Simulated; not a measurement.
# 1T-TiSe2 bilayer (AA) in a perpendicular field, part 2 of 2

Wanted: the out-of-plane response of the 1T-TiSe2 bilayer (AA). A positive field points along +c.

Plane-wave DFT, LDA, built-in PAW (the session's first sound run).

So far. Step 10 (Relaxing in the field, field -0.1 V/Å): The dipole is -0.0629 e·Å.

## Step 11: Response, atoms relaxed

This step: plane-wave DFT, LDA, built-in PAW; response to a field along the normal, atoms relaxed.

The same analysis on the two relaxed runs holds the ionic part too; their mesh is coarser, so small differences from the held value can come from that.

This step gave:

```yaml
equivalent_conductor_thickness_p_eps_0ae: 11.18 Å
distance_between_the_outer_atoms: 8.945 Å
```

The dipole of the cell by applied field:

| applied field (V/Å) | dipole of the cell (e·Å) |
| --- | --- |
| -0.1000 | -0.0629 |
| 0.1000 | 0.0629 |

Local field over the applied field, running mean. From the potentials at -0.1 and 0.1 V/Å; running mean over 2.5 Å. Local field over applied field against z:

| z (Å) | local field over applied field |
| --- | --- |
| 5 | 0.996 |
| 6 | 0.963 |
| 7 | 0.777 |
| 8 | 0.463 |
| 9 | 0.158 |
| 10 | -0.0229 |
| 11 | -0.0420 |
| 12 | 0.0287 |
| 13 | 0.0247 |
| 14 | 0.0256 |
| 15 | 0.0257 |
| 16 | -0.0413 |
| 17 | -0.0196 |
| 18 | 0.174 |
| 19 | 0.480 |
| 20 | 0.791 |
| 21 | 0.967 |
| 22 | 0.996 |

The induced electron density oscillates, so the rows of the table below give means over windows of 0.5 Å about each position, cut where the curve ends. Its maxima inside the range that stand out by 2 % of the span (Å: e/Å³ per V/Å): 8.70: 0.0138, 9.68: -0.00426, 10.95: 0.0110, 11.79: 0.00948, 14.60: 0.00898, 15.44: -0.00444, 16.84: 0.0119, 17.69: 0.0135. Its minima: 9.26: -0.0135, 10.11: -0.0119, 11.51: 0.00444, 12.35: -0.00898, 15.16: -0.00948, 16.00: -0.0110, 17.26: 0.00426, 18.25: -0.0138.

Electrons, planar mean, per unit field. Table of induced electron density by z; means over each step:

z (Å), induced electron density (e/Å³ per V/Å) and a bar from the least value:
```
      4.5     0.0000 ###############
      5.0     0.0000 ###############
      5.5     0.0001 ###############
      6.0     0.0002 ###############
      6.5     0.0005 ################
      7.0     0.0013 #################
      7.5     0.0029 ####################
      8.0     0.0046 #######################
      8.5     0.0088 #############################
      9.0     0.0004 ################
      9.5    -0.0078 ##
     10.0    -0.0092 
     10.5    -0.0020 ############
     11.0     0.0091 ##############################
     11.5     0.0058 #########################
     12.0     0.0035 #####################
     12.5    -0.0059 #####
     13.0    -0.0013 #############
     13.5     0.0001 ###############
     14.0     0.0015 ##################
     14.5     0.0062 #########################
     15.0    -0.0050 #######
     15.5    -0.0058 ######
     16.0    -0.0089 
     16.5     0.0037 #####################
     17.0     0.0086 #############################
     17.5     0.0085 #############################
     18.0    -0.0030 ##########
     18.5    -0.0079 ##
     19.0    -0.0045 ########
     19.5    -0.0027 ###########
     20.0    -0.0012 #############
     20.5    -0.0005 ##############
     21.0    -0.0002 ###############
     21.5    -0.0001 ###############
     22.0     0.0000 ###############
     22.5     0.0000 ###############
```

The induced dipole is that of a conductor 11.18 Å thick.

## Step 12: With spin-orbit coupling, k-mesh 12×12×1

This step: plane-wave DFT, PBE, fully relativistic PAW with spin-orbit coupling.

Heavy atoms split their bands by spin-orbit coupling, so this run uses fully relativistic files and two-component states.

input.yaml

```yaml
crystal:
  lattice:
    - [3.4283135551, 0.0, 0.0]
    - [-1.7141567775, 2.9690066308, 0.0]
    - [0.0, 0.0, 26.9487737475]
  atoms:
    - { symbol: Se, position: [0.6666666667, 0.3333333333, 0.3339669584] }
    - { symbol: Ti, position: [0.0, 0.0, 0.3915085605] }
    - { symbol: Se, position: [0.3333333333, 0.6666666667, 0.448621101] }
    - { symbol: Se, position: [0.6666666667, 0.3333333333, 0.551378899] }
    - { symbol: Ti, position: [0.0, 0.0, 0.6084914395] }
    - { symbol: Se, position: [0.3333333333, 0.6666666667, 0.6660330416] }
kpoints:
  mp_grid: { grid: [12, 12, 1] }
  band_path:
    path: [[0, 0, 0], [0.5, 0, 0], [0.33333333, 0.33333333, 0], [0, 0, 0]]
    npoints: 16
hamiltonian:
  xc: pbe
  pseudopotentials: { kind: paw_fr }
magnetization:
  noncollinear: true
  spin_orbit: true
scf:
  occupations: { method: fermi_dirac, width: 0.02585 }
  convergence: { dr2_threshold: 1.0e-09 }
efield:
  axis: 3
  dipole_correction: true
  ramp_position: 0.97
  ramp_width: 0.06
  amplitude: 0
output:
  write_potential: true
  write_density: true
  volumetric_format: npy
```

Started as:

```bash
$ dft run input.yaml --threads 4 --pin off --max-ram 12288MiB --backend cpu --events-out ev --progress --plain --runs-dir out
```

Run time: 3 min. Hardware: 4 threads of Arm Neoverse V1, shared host; peak memory 2.9 GiB.

This step gave:

```
energy at zero smearing   : -26882.9618 eV
work function, upper face : 5.259 eV
dipole along the normal   : 4.74e-6 e·Å
```

Electronic bands along the path, in eV, zero at the Fermi level:

| point | band 83 | band 84 | band 87 | band 88 | band 89 | band 90 | band 91 | band 92 |
| --- | --- | --- | --- | --- | --- | --- | --- | --- |
| Γ | 0.55 | 0.55 | 0.56 | 0.56 | 0.57 | 0.57 | 0.59 | 0.59 |
| halfway | -0.93 | -0.93 | -0.68 | -0.68 | 0.25 | 0.25 | 0.38 | 0.38 |
| M | -1.60 | -1.60 | -0.85 | -0.85 | -0.17 | -0.17 | 0.01 | 0.01 |
| halfway | -2.22 | -2.22 | -1.81 | -1.81 | 0.66 | 0.66 | 0.89 | 0.89 |
| K | -2.51 | -2.51 | -2.25 | -2.25 | 1.38 | 1.38 | 1.38 | 1.38 |
| halfway | -1.87 | -1.87 | -0.94 | -0.94 | 0.69 | 0.69 | 0.81 | 0.81 |
| Γ | 0.55 | 0.55 | 0.56 | 0.56 | 0.57 | 0.57 | 0.59 | 0.59 |

The work function of the upper face is 5.26 eV.

## Step 13: With spin-orbit coupling, k-mesh 12×12×1, field 0.1 V/Å

The same in a field along the normal.

Edit input.yaml of step 12 so:

```diff
@@ -14,5 +14,3 @@
   mp_grid: { grid: [12, 12, 1] }
-  band_path:
-    path: [[0, 0, 0], [0.5, 0, 0], [0.33333333, 0.33333333, 0], [0, 0, 0]]
-    npoints: 16
+  band_path: { path: [[0, 0, 0], [0.12, 0, 0]], npoints: 24 }
 hamiltonian:
@@ -29,5 +27,5 @@
   dipole_correction: true
-  ramp_position: 0.97
-  ramp_width: 0.06
-  amplitude: 0
+  ramp_position: 0.9592
+  ramp_width: 0.0816
+  amplitude: 0.1
 output:
```

Wall time 2.3 min (4 threads); peak memory 2.9 GiB; 8.9 min of CPU time.

This step gave:

- energy at zero smearing: -26882.9649 eV
- dipole along the normal: 0.06269 e·Å

The dipole is 0.0627 e·Å.

## Step 14: A changed input

This step: plane-wave DFT, LDA, built-in PAW.

A run with a changed input: it repeats the earlier run at 0.1 V/Å with scf.occupations.method from fermi_dirac to methfessel_paxton and scf.occupations.width from 0.02585 to 0.05.

input.yaml, the sections that differ from step 13:

```yaml
kpoints:
  mp_grid: { grid: [18, 18, 1] }
  band_path:
    path: [[0, 0, 0], [0.5, 0, 0], [0.33333333, 0.33333333, 0], [0, 0, 0]]
    npoints: 16
hamiltonian:
  xc: lda
scf:
  occupations: { method: methfessel_paxton, width: 0.05 }
  convergence: { dr2_threshold: 1.0e-10 }
# crystal, efield, output: as in step 13
# magnetization: removed
```

The job ended after 28 s (4 threads; peak memory 0.93 GiB).

This step gave:

```yaml
energy_at_zero_smearing: -26440.3940 eV
dipole_along_the_normal: 0.06260 e·Å
```

The electronic bands at the labelled points (eV, zero at the Fermi level):

| point | band 41 | band 42 | band 43 | band 44 | band 45 | band 46 | band 47 | band 48 |
| --- | --- | --- | --- | --- | --- | --- | --- | --- |
| Γ | 0.53 | 0.53 | 0.54 | 0.54 | 0.61 | 0.61 | 0.67 | 0.77 |
| halfway | -1.44 | -0.89 | -0.79 | -0.73 | 0.21 | 0.36 | 1.50 | 1.58 |
| M | -2.28 | -1.53 | -1.09 | -0.83 | -0.20 | -0.01 | 1.58 | 1.59 |
| halfway | -2.42 | -2.19 | -2.12 | -1.79 | 0.63 | 0.87 | 1.62 | 1.65 |
| K | -2.52 | -2.51 | -2.23 | -2.21 | 1.33 | 1.33 | 1.44 | 1.44 |
| halfway | -1.86 | -1.84 | -1.24 | -0.92 | 0.65 | 0.78 | 1.26 | 1.46 |
| Γ | 0.53 | 0.53 | 0.54 | 0.54 | 0.61 | 0.61 | 0.67 | 0.77 |

| quantity | this run | earlier run | difference |
| --- | --- | --- | --- |
| dipole along the normal (e·Å) | 0.06260 | 0.06263 | -2.7e-5 |

The dipole moves by under 0.5 % or 5e-5 e·Å.

Of the bands kept, 6 cross the Fermi level on this path.

## Step 15: A changed input: hamiltonian.xc = "rpbe" and basis.ecutrho_ratio = 8

This step: plane-wave DFT, LDA, built-in PAW, but for the change named below.

Another changed input: it repeats the earlier run at 0.1 V/Å with hamiltonian.xc from lda to rpbe and basis.ecutrho_ratio to 8.

Edit input.yaml of step 14 so:

```diff
@@ -18,5 +18,5 @@
 hamiltonian:
-  xc: lda
+  xc: rpbe
 scf:
-  occupations: { method: methfessel_paxton, width: 0.05 }
+  occupations: { method: fermi_dirac, width: 0.02585 }
   convergence: { dr2_threshold: 1.0e-10 }
@@ -32 +32,3 @@
   volumetric_format: npy
+basis:
+  ecutrho_ratio: 8
```

Wall time 30 s (4 threads); peak memory 1.1 GiB.

Numbers from this step:

```yaml
energy_at_zero_smearing: -26914.8491 eV
dipole_along_the_normal: 0.06258 e·Å
```

The electronic bands at the labelled points (eV, zero at the Fermi level):

| point | band 41 | band 42 | band 43 | band 44 | band 45 | band 46 | band 47 | band 48 |
| --- | --- | --- | --- | --- | --- | --- | --- | --- |
| Γ | 0.55 | 0.55 | 0.55 | 0.55 | 0.56 | 0.56 | 0.71 | 0.71 |
| halfway | -1.50 | -0.93 | -0.86 | -0.77 | 0.24 | 0.38 | 1.55 | 1.59 |
| M | -2.34 | -1.61 | -1.16 | -0.90 | -0.18 | 0.00 | 1.60 | 1.61 |
| halfway | -2.48 | -2.25 | -2.20 | -1.87 | 0.65 | 0.88 | 1.64 | 1.67 |
| K | -2.59 | -2.58 | -2.31 | -2.29 | 1.38 | 1.38 | 1.47 | 1.47 |
| halfway | -1.90 | -1.89 | -1.31 | -0.98 | 0.69 | 0.81 | 1.28 | 1.47 |
| Γ | 0.55 | 0.55 | 0.55 | 0.55 | 0.56 | 0.56 | 0.71 | 0.71 |

| quantity | this run | earlier run | difference |
| --- | --- | --- | --- |
| dipole along the normal (e·Å) | 0.06258 | 0.06263 | -4.7e-5 |

The dipole moves by under 0.5 % or 5e-5 e·Å. The run took 12 SCF cycles against 11.

Of the bands kept, 5 cross the Fermi level on this path.

## Step 16: Results

```json
{"gap without field": "none", "work function, upper face": "5.54 eV", "equivalent conductor thickness, atoms held": "11.1 Å", "equivalent conductor thickness, atoms relaxed": "11.2 Å"}
```

**Reading.** The induced dipole equals that of a perfect conductor 11.13 Å thick, while the outer atoms lie 8.95 Å apart. Letting the atoms follow the field adds 0.05 Å to the equivalent conductor thickness: the ionic part of the response. There is no gap over 0.03 eV, with or without the field. The main runs have no spin polarisation; a magnetic state could lie lower and would change these results. The field series itself is without spin-orbit coupling.

[Logs are printed without paths, hosts, clocks, repeated set-up lines and the standing remarks that a program may print on its own settings, such as how far it seeks lower states.]

[Hosts, paths, dates, database ids (printed as entryN), source tags and the programs' standing remarks are cut or masked in the printed files.]

[Maps of the electrostatic potential energy from the program leave out the sawtooth potential of an applied field or a dipole correction, so their vacuum need not be flat; planar profiles and work functions include it.]
